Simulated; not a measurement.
# Dielectric response of Li2Se (110) films, part 3 of 4

Wanted: ε of antifluorite Li2Se (110) by finite fields on slabs, and the band edges against the vacuum where run.

Plane-wave DFT, PBEsol, built-in PAW.

So far, gap on the k-mesh (eV): 3.16 in steps 2, 3, 4, 6 and 7.

## 9. Relaxation, 18 atoms, units 6

This step: plane-wave DFT, PBEsol, built-in PAW.

System of this step: Li2Se (110), 6 units. The cell holds 18 atoms: 6 Se and 12 Li. Its edges and angles: a = 4.243 Å, b = 6.000 Å, c = 28.607 Å, α = 90.0°, β = 90.0°, γ = 90.0°. It derives from Li2Se (antifluorite Li2Se). Vacuum lies along c.

The next thickness, treated alike, so that differences show the interior and the faces cancel.

Contents of input.yaml:

```yaml
crystal:
  lattice:
    - [4.24264069, 0.0, 0.0]
    - [0.0, 6.0, 0.0]
    - [0.0, 0.0, 28.6066017178]
  atoms:
    - { symbol: Se, position: [0.5, 0.5, 0.3146126929] }
    - { symbol: Li, position: [0.0, 0.75, 0.3146126929] }
    - { symbol: Li, position: [0.0, 0.25, 0.3146126929] }
    - { symbol: Se, position: [0.0, 0.0, 0.3887676157] }
    - { symbol: Li, position: [0.5, 0.25, 0.3887676157] }
    - { symbol: Li, position: [0.5, 0.75, 0.3887676157] }
    - { symbol: Se, position: [0.5, 0.5, 0.4629225386] }
    - { symbol: Li, position: [0.0, 0.75, 0.4629225386] }
    - { symbol: Li, position: [0.0, 0.25, 0.4629225386] }
    - { symbol: Se, position: [0.0, 0.0, 0.5370774614] }
    - { symbol: Li, position: [0.5, 0.25, 0.5370774614] }
    - { symbol: Li, position: [0.5, 0.75, 0.5370774614] }
    - { symbol: Se, position: [0.5, 0.5, 0.6112323843] }
    - { symbol: Li, position: [0.0, 0.75, 0.6112323843] }
    - { symbol: Li, position: [0.0, 0.25, 0.6112323843] }
    - { symbol: Se, position: [0.0, 0.0, 0.6853873071] }
    - { symbol: Li, position: [0.5, 0.25, 0.6853873071] }
    - { symbol: Li, position: [0.5, 0.75, 0.6853873071] }
kpoints:
  mp_grid: { grid: [6, 6, 1] }
hamiltonian:
  xc: pbesol
scf:
  occupations: { method: fixed }
  convergence: { dr2_threshold: 1.0e-09 }
efield:
  axis: 3
  dipole_correction: true
  ramp_position: 0.97
  ramp_width: 0.06
relax:
  f_tol: 0.003
  max_steps: 100
output:
  eigenvalues: true
  write_potential: true
  write_density: true
  volumetric_format: npy
  elf: true
```

On the command line:

```bash
$ dft run input.yaml --threads 4 --pin off --max-ram 12288MiB --backend cpu --events-out ev --progress --plain --runs-dir out
```

Numbers of over 12 decimals in the logs are rounded to 6 here.

Output:

```text
[...]
Crystal: 18 atoms, lattice volume = 728.205 Å³
Basis set: ecut = 420 eV, 14213 PW (Γ), exchange–correlation on 60×90×384 points (8 copies of the dense FFT grid, shifted against one another)
Bands: 84, of which v1, the nominal top of the filled ones, is band 66 counted from 1 (65 counted from 0)
Symmetry: 4 space group operations
k-points: 16 of 36
[...]
- { symbol: Se, position: [0.500000, 0.5, 0.611168] }
    - { symbol: Li, position: [3.6436215667345893e-19, 0.752356, 0.609765] }
    - { symbol: Li, position: [7.343313451947657e-19, 0.247644, 0.609765] }
    - { symbol: Se, position: [1.3469460150509465e-18, -2.569960705150819e-19, 0.681789] }
    - { symbol: Li, position: [0.500000, 0.222011, 0.677900] }
    - { symbol: Li, position: [0.500000, 0.777989, 0.677900] }
[key lines of the parts left out:]
SCF converged after 7 iterations
Free energy (F): -35002.307899 eV
Fermi energy:    -1.437315 eV
Dipole field:    D = -0.000000 V/Å  (p = -0.000000 e·Å, saw-weighted, corrected)
Work function:   Φ+ = 5.2853 eV   Φ− = 5.2853 eV
```

Wall time 3.2 min (4 threads of Arm Neoverse V1, shared host); peak memory 1.9 GiB; 13 min of CPU time.

Step by step:

```
step  energy less that of the first step (eV)  largest force component (eV/Å)
   1                                   0.0000                          0.6114
   2                                  -0.2846                          0.1133
   3                                  -0.3145                          0.0449
   4                                  -0.3184                          0.0150
   5                                  -0.3185                          0.0243
   6                                  -0.3187                          0.0013
```

The run keeps the 4 symmetry operations that it works with, so distortions that break them were not tested.

The atoms that moved most (Å):

```
atom     dx      dy      dz  length
Li18  0.000   0.168  -0.214   0.272
Li17  0.000  -0.168  -0.214   0.272
 Li3  0.000   0.168   0.214   0.272
 Li2  0.000  -0.168   0.214   0.272
Se16  0.000   0.000  -0.103   0.103
 Se1  0.000   0.000   0.103   0.103
Li15  0.000  -0.014  -0.042   0.044
Li14  0.000   0.014  -0.042   0.044
```

The relaxation took 6 steps and lowered the energy by 0.32 eV; the largest force on the free atoms ends at 0.0013 eV/Å.

The gap is 3.12 eV, with the valence edge 5.29 eV and the conduction edge 2.17 eV under the upper vacuum level.

## 10. Atoms held, 18 atoms, units 6, field 0.05 V/Å

Contents of input.yaml:

```yaml
crystal:
  lattice:
    - [4.24264069, 0.0, 0.0]
    - [0.0, 6.0, 0.0]
    - [0.0, 0.0, 28.6066017178]
  atoms:
    - { symbol: Se, position: [0.5, 0.5, 0.3182113442] }
    - { symbol: Li, position: [0.0, 0.7220106746, 0.3220995108] }
    - { symbol: Li, position: [0.0, 0.2779893254, 0.3220995108] }
    - { symbol: Se, position: [0.0, 0.0, 0.3888324708] }
    - { symbol: Li, position: [0.5, 0.2523563585, 0.3902353096] }
    - { symbol: Li, position: [0.5, 0.7476436415, 0.3902353096] }
    - { symbol: Se, position: [0.5, 0.5, 0.4642350464] }
    - { symbol: Li, position: [0.0, 0.7486644007, 0.4631259742] }
    - { symbol: Li, position: [0.0, 0.2513355993, 0.4631259742] }
    - { symbol: Se, position: [0.0, 0.0, 0.5357649577] }
    - { symbol: Li, position: [0.5, 0.2486643894, 0.5368740281] }
    - { symbol: Li, position: [0.5, 0.7513356106, 0.5368740281] }
    - { symbol: Se, position: [0.5, 0.5, 0.6111675301] }
    - { symbol: Li, position: [0.0, 0.7523563529, 0.6097646876] }
    - { symbol: Li, position: [0.0, 0.2476436471, 0.6097646876] }
    - { symbol: Se, position: [0.0, 0.0, 0.6817886544] }
    - { symbol: Li, position: [0.5, 0.2220106638, 0.6779004879] }
    - { symbol: Li, position: [0.5, 0.7779893362, 0.6779004879] }
kpoints:
  mp_grid: { grid: [6, 6, 1] }
hamiltonian:
  xc: pbesol
scf:
  occupations: { method: fixed }
  convergence: { dr2_threshold: 1.0e-10 }
efield:
  axis: 3
  dipole_correction: true
  ramp_position: 0.97
  ramp_width: 0.06
  amplitude: 0.05
output:
  write_potential: true
  write_density: true
  volumetric_format: npy
```

Output:

```text
[...]
Crystal: 18 atoms, lattice volume = 728.205 Å³
Basis set: ecut = 420 eV, 14213 PW (Γ)
Bands: 84, of which v1, the nominal top of the filled ones, is band 66 counted from 1 (65 counted from 0)
Symmetry: 4 space group operations
k-points: 16 of 36
[...]
k-point 0: bands = [... 62 lower, -1.6723, -1.5314, -1.4735, -1.4265, 1.6955, 1.7501, 2.2072, 2.5826, ... 14 higher]
  k-point 1: bands = [... 62 lower, -1.6205, -1.6192, -1.5435, -1.5370, 1.8660, 2.0053, 2.3496, 2.6700, ... 14 higher]
  k-point 2: bands = [... 62 lower, -1.8090, -1.7827, -1.7092, -1.6150, 2.2552, 2.4553, 2.7201, 2.9323, ... 14 higher]
  k-point 15: bands = [... 62 lower, -1.9684, -1.8999, -1.6830, -1.5826, 3.2437, 3.3718, 3.4876, 3.5709, ... 14 higher]
[key lines of the parts left out:]
SCF converged after 12 iterations
Free energy (F): -35002.309796 eV
Fermi energy:    -1.426547 eV
Dipole field:    D = 0.018252 V/Å  (p = 0.073453 e·Å, saw-weighted, corrected)
```

Run time: 43 s. Hardware: 4 threads; peak memory 2 GiB.

The dipole is 0.0735 e·Å, and the gap on the mesh 3.092 eV.

## 11. Single point, 18 atoms, units 6, field -0.05 V/Å

input.yaml: that of step 10 with these lines changed.

```diff
@@ -36,3 +36,3 @@
   ramp_width: 0.06
-  amplitude: 0.05
+  amplitude: -0.05
 output:
```

Output:

```text
[...]
Crystal: 18 atoms, lattice volume = 728.205 Å³
Basis set: ecut = 420 eV, 14213 PW (Γ)
Bands: 84, of which v1, the nominal top of the filled ones, is band 66 counted from 1 (65 counted from 0)
Symmetry: 4 space group operations
k-points: 16 of 36
[...]
k-point 0: bands = [... 62 lower, -1.6723, -1.5314, -1.4735, -1.4265, 1.6956, 1.7501, 2.2072, 2.5827, ... 14 higher]
  k-point 1: bands = [... 62 lower, -1.6205, -1.6192, -1.5435, -1.5370, 1.8660, 2.0053, 2.3496, 2.6700, ... 14 higher]
  k-point 2: bands = [... 62 lower, -1.8090, -1.7827, -1.7092, -1.6150, 2.2553, 2.4553, 2.7201, 2.9324, ... 14 higher]
  k-point 15: bands = [... 62 lower, -1.9684, -1.8999, -1.6830, -1.5826, 3.2437, 3.3718, 3.4875, 3.5709, ... 14 higher]
[key lines of the parts left out:]
SCF converged after 12 iterations
Free energy (F): -35002.309796 eV
Fermi energy:    -1.426536 eV
Dipole field:    D = -0.018250 V/Å  (p = -0.073443 e·Å, saw-weighted, corrected)
```

It took 42 s on 4 threads; peak memory 2 GiB.

The dipole is -0.0734 e·Å, and the gap on the mesh 3.092 eV.

## 12. Response with the atoms held, 18 atoms, units 6

This step: plane-wave DFT, PBEsol, built-in PAW; response to a field along the normal, atoms held.

Local field over the applied field, running mean. From the potentials at -0.05 and 0.05 V/Å; running mean over 2.121 Å, taken twice. Table of local field over applied field by z:

```
z (Å)  local field over applied field
    5                           0.991
    6                           0.947
    7                           0.796
    8                           0.529
    9                           0.282
   10                           0.188
   11                           0.210
   12                           0.235
   13                           0.229
   14                           0.217
   15                           0.221
   16                           0.234
   17                           0.229
   18                           0.196
   19                           0.205
   20                           0.365
   21                           0.643
   22                           0.872
   23                           0.973
   24                           0.996
```

The induced dipole is that of a conductor 10.44 Å thick.

## 13. Relaxing the slab, 27 atoms, units 9

This step: plane-wave DFT, PBEsol, built-in PAW.

System of this step: Li2Se (110), 9 units. The cell holds 27 atoms: 9 Se and 18 Li. Its edges and angles: a = 4.243 Å, b = 6.000 Å, c = 34.971 Å, α = 90.0°, β = 90.0°, γ = 90.0°. It derives from Li2Se (antifluorite Li2Se). Vacuum lies along c.

The next thickness, treated alike, so that differences show the interior and the faces cancel.

Contents of input.yaml:

```yaml
crystal:
  lattice:
    - [4.24264069, 0.0, 0.0]
    - [0.0, 6.0, 0.0]
    - [0.0, 0.0, 34.9705627485]
  atoms:
    - { symbol: Se, position: [0.5, 0.5, 0.2573593129] }
    - { symbol: Li, position: [0.0, 0.75, 0.2573593129] }
    - { symbol: Li, position: [0.0, 0.25, 0.2573593129] }
    - { symbol: Se, position: [0.0, 0.0, 0.3180194847] }
    - { symbol: Li, position: [0.5, 0.25, 0.3180194847] }
    - { symbol: Li, position: [0.5, 0.75, 0.3180194847] }
    - { symbol: Se, position: [0.5, 0.5, 0.3786796564] }
    - { symbol: Li, position: [0.0, 0.75, 0.3786796564] }
    - { symbol: Li, position: [0.0, 0.25, 0.3786796564] }
    - { symbol: Se, position: [0.0, 0.0, 0.4393398282] }
    - { symbol: Li, position: [0.5, 0.25, 0.4393398282] }
    - { symbol: Li, position: [0.5, 0.75, 0.4393398282] }
    - { symbol: Se, position: [0.5, 0.5, 0.5] }
    - { symbol: Li, position: [0.0, 0.75, 0.5] }
    - { symbol: Li, position: [0.0, 0.25, 0.5] }
    - { symbol: Se, position: [0.0, 0.0, 0.5606601718] }
    - { symbol: Li, position: [0.5, 0.25, 0.5606601718] }
    - { symbol: Li, position: [0.5, 0.75, 0.5606601718] }
    - { symbol: Se, position: [0.5, 0.5, 0.6213203436] }
    - { symbol: Li, position: [0.0, 0.75, 0.6213203436] }
    - { symbol: Li, position: [0.0, 0.25, 0.6213203436] }
    - { symbol: Se, position: [0.0, 0.0, 0.6819805153] }
    - { symbol: Li, position: [0.5, 0.25, 0.6819805153] }
    - { symbol: Li, position: [0.5, 0.75, 0.6819805153] }
    - { symbol: Se, position: [0.5, 0.5, 0.7426406871] }
    - { symbol: Li, position: [0.0, 0.75, 0.7426406871] }
    - { symbol: Li, position: [0.0, 0.25, 0.7426406871] }
kpoints:
  mp_grid: { grid: [6, 6, 1] }
hamiltonian:
  xc: pbesol
scf:
  occupations: { method: fixed }
  convergence: { dr2_threshold: 1.0e-09 }
efield:
  axis: 3
  dipole_correction: true
  ramp_position: 0.97
  ramp_width: 0.06
relax:
  f_tol: 0.003
  max_steps: 100
output:
  eigenvalues: true
  dos: { projected: true, e_range: [-7, 7] }
  write_potential: true
  write_density: true
  volumetric_format: npy
checkpoint:
  write: rel9.run
  compress: false
  write_wavefunctions: false
```

Output:

```text
[...]
Crystal: 27 atoms, lattice volume = 890.205 Å³
Basis set: ecut = 420 eV, 17351 PW (Γ), exchange–correlation on 60×90×480 points (8 copies of the dense FFT grid, shifted against one another)
Bands: 126, of which v1, the nominal top of the filled ones, is band 99 counted from 1 (98 counted from 0)
Symmetry: 4 space group operations
k-points: 16 of 36
[...]
- { symbol: Se, position: [0.5, 0.5, 0.619262] }
[...]
- { symbol: Se, position: [0, -3.580544211603363e-19, 0.680631] }
    - { symbol: Li, position: [0.5, 0.252461, 0.679630] }
    - { symbol: Li, position: [0.5, 0.747539, 0.679630] }
    - { symbol: Se, position: [0.5, 0.5, 0.738564] }
    - { symbol: Li, position: [0, 0.721985, 0.735298] }
    - { symbol: Li, position: [0, 0.278015, 0.735298] }
[key lines of the parts left out:]
SCF converged after 10 iterations
Free energy (F): -52504.224944 eV
Fermi energy:    -0.571547 eV
Dipole field:    D = 0.000000 V/Å  (p = 0.000000 e·Å, saw-weighted, corrected)
Work function:   Φ+ = 5.2862 eV   Φ− = 5.2863 eV
```

Wall time 8.2 min (4 threads); peak memory 3 GiB; 32 min of CPU time.

Step by step:

```
step  energy less that of the first step (eV)  largest force component (eV/Å)
   1                                   0.0000                          0.6132
   2                                  -0.2842                          0.1133
   3                                  -0.3179                          0.0415
   4                                  -0.3235                          0.0261
   5                                  -0.3243                          0.0054
   6                                  -0.3243                          0.0008
```

Forces are held to the 4 operations that the run works with; a distortion that breaks them can't arise in this run.

The atoms that moved most (Å):

```
atom     dx      dy      dz  length
 Li3  0.000   0.168   0.257   0.307
 Li2  0.000  -0.168   0.257   0.307
Li27  0.000   0.168  -0.257   0.307
Li26  0.000  -0.168  -0.257   0.307
 Se1  0.000   0.000   0.143   0.143
Se25  0.000   0.000  -0.143   0.143
 Li5  0.000   0.015   0.082   0.084
 Li6  0.000  -0.015   0.082   0.084
```

Running mean over 2.121 Å of the planar mean; the ramp of the sawtooth is left out. The electron's electrostatic potential energy less the highest filled level by z:

```
z (Å)  electron's electrostatic potential energy less the highest filled level (eV)
    4                                                                          5.29
    5                                                                          5.28
    6                                                                          5.27
    7                                                                          5.04
    8                                                                          2.90
    9                                                                        0.0910
   10                                                                        -0.461
   11                                                                        -0.169
   12                                                                        -0.102
   13                                                                        -0.103
   14                                                                        -0.175
   15                                                                        -0.131
   16                                                                        -0.142
   17                                                                        -0.141
   18                                                                        -0.144
   19                                                                        -0.139
   20                                                                        -0.135
   21                                                                        -0.174
   22                                                                        -0.102
   23                                                                       -0.0992
   24                                                                        -0.180
   25                                                                        -0.452
   26                                                                         0.126
   27                                                                          3.01
   28                                                                          5.05
   29                                                                          5.27
   30                                                                          5.29
   31                                                                          5.29
```

The relaxation took 6 steps and lowered the energy by 0.32 eV; the largest force on the free atoms ends at 7.7e-4 eV/Å.

The gap is 2.97 eV, with the valence edge 5.29 eV and the conduction edge 2.32 eV under the upper vacuum level.

## 14. Single point, 27 atoms, units 9, field 0.05 V/Å

Contents of input.yaml:

```yaml
crystal:
  lattice:
    - [4.24264069, 0.0, 0.0]
    - [0.0, 6.0, 0.0]
    - [0.0, 0.0, 34.9705627485]
  atoms:
    - { symbol: Se, position: [0.5, 0.5, 0.2614361376] }
    - { symbol: Li, position: [0.0, 0.7219850753, 0.2647021437] }
    - { symbol: Li, position: [0.0, 0.2780149247, 0.2647021437] }
    - { symbol: Se, position: [0.0, 0.0, 0.3193687374] }
    - { symbol: Li, position: [0.5, 0.2524614662, 0.3203702462] }
    - { symbol: Li, position: [0.5, 0.7475385338, 0.3203702462] }
    - { symbol: Se, position: [0.5, 0.5, 0.3807380486] }
    - { symbol: Li, position: [0.0, 0.7485716433, 0.3801638321] }
    - { symbol: Li, position: [0.0, 0.2514283567, 0.3801638321] }
    - { symbol: Se, position: [0.0, 0.0, 0.439987576] }
    - { symbol: Li, position: [0.5, 0.2491885491, 0.4402226698] }
    - { symbol: Li, position: [0.5, 0.7508114509, 0.4402226698] }
    - { symbol: Se, position: [0.5, 0.5, 0.4999999998] }
    - { symbol: Li, position: [0.0, 0.7489480782, 0.5] }
    - { symbol: Li, position: [0.0, 0.2510519218, 0.5] }
    - { symbol: Se, position: [0.0, 0.0, 0.5600124237] }
    - { symbol: Li, position: [0.5, 0.2491885494, 0.5597773302] }
    - { symbol: Li, position: [0.5, 0.7508114506, 0.5597773302] }
    - { symbol: Se, position: [0.5, 0.5, 0.6192619512] }
    - { symbol: Li, position: [0.0, 0.7485716431, 0.6198361678] }
    - { symbol: Li, position: [0.0, 0.2514283569, 0.6198361678] }
    - { symbol: Se, position: [0.0, 0.0, 0.6806312626] }
    - { symbol: Li, position: [0.5, 0.2524614677, 0.679629754] }
    - { symbol: Li, position: [0.5, 0.7475385323, 0.679629754] }
    - { symbol: Se, position: [0.5, 0.5, 0.7385638627] }
    - { symbol: Li, position: [0.0, 0.7219850749, 0.7352978564] }
    - { symbol: Li, position: [0.0, 0.2780149251, 0.7352978564] }
kpoints:
  mp_grid: { grid: [6, 6, 1] }
hamiltonian:
  xc: pbesol
scf:
  occupations: { method: fixed }
  convergence: { dr2_threshold: 1.0e-10 }
efield:
  axis: 3
  dipole_correction: true
  ramp_position: 0.97
  ramp_width: 0.06
  amplitude: 0.05
output:
  write_potential: true
  write_density: true
  volumetric_format: npy
```

Output:

```text
[...]
Crystal: 27 atoms, lattice volume = 890.205 Å³
Basis set: ecut = 420 eV, 17351 PW (Γ)
Bands: 126, of which v1, the nominal top of the filled ones, is band 99 counted from 1 (98 counted from 0)
Symmetry: 4 space group operations
k-points: 16 of 36
[...]
k-point 0: bands = [... 95 lower, -0.6848, -0.6204, -0.5774, -0.5321, 2.4166, 2.6614, 2.7676, 3.1013, ... 23 higher]
  k-point 1: bands = [... 95 lower, -0.7323, -0.7318, -0.6478, -0.6176, 2.6099, 2.8691, 3.0006, 3.2602, ... 23 higher]
  k-point 2: bands = [... 95 lower, -0.8858, -0.8781, -0.8342, -0.7359, 3.0525, 3.2704, 3.4421, 3.6594, ... 23 higher]
  k-point 15: bands = [... 95 lower, -1.1381, -0.9951, -0.8502, -0.6656, 4.0476, 4.2586, 4.3041, 4.4518, ... 23 higher]
[key lines of the parts left out:]
SCF converged after 13 iterations
Free energy (F): -52504.227726 eV
Fermi energy:    -0.532111 eV
Dipole field:    D = 0.021865 V/Å  (p = 0.107567 e·Å, saw-weighted, corrected)
```

Wall time 99 s (4 threads); peak memory 3.3 GiB.

The dipole is 0.108 e·Å, and the gap on the mesh 2.921 eV.

(Part 3 of 4 ends here.)

[Logs are printed without paths, hosts, clocks, repeated set-up lines and the standing remarks that a program may print on its own settings, such as how far it seeks lower states.]

[Hosts, paths, dates, database ids (printed as entryN), source tags and the programs' standing remarks are cut or masked in the printed files.]

[Maps of the electrostatic potential energy from the program leave out the sawtooth potential of an applied field or a dipole correction, so their vacuum need not be flat; planar profiles and work functions include it.]
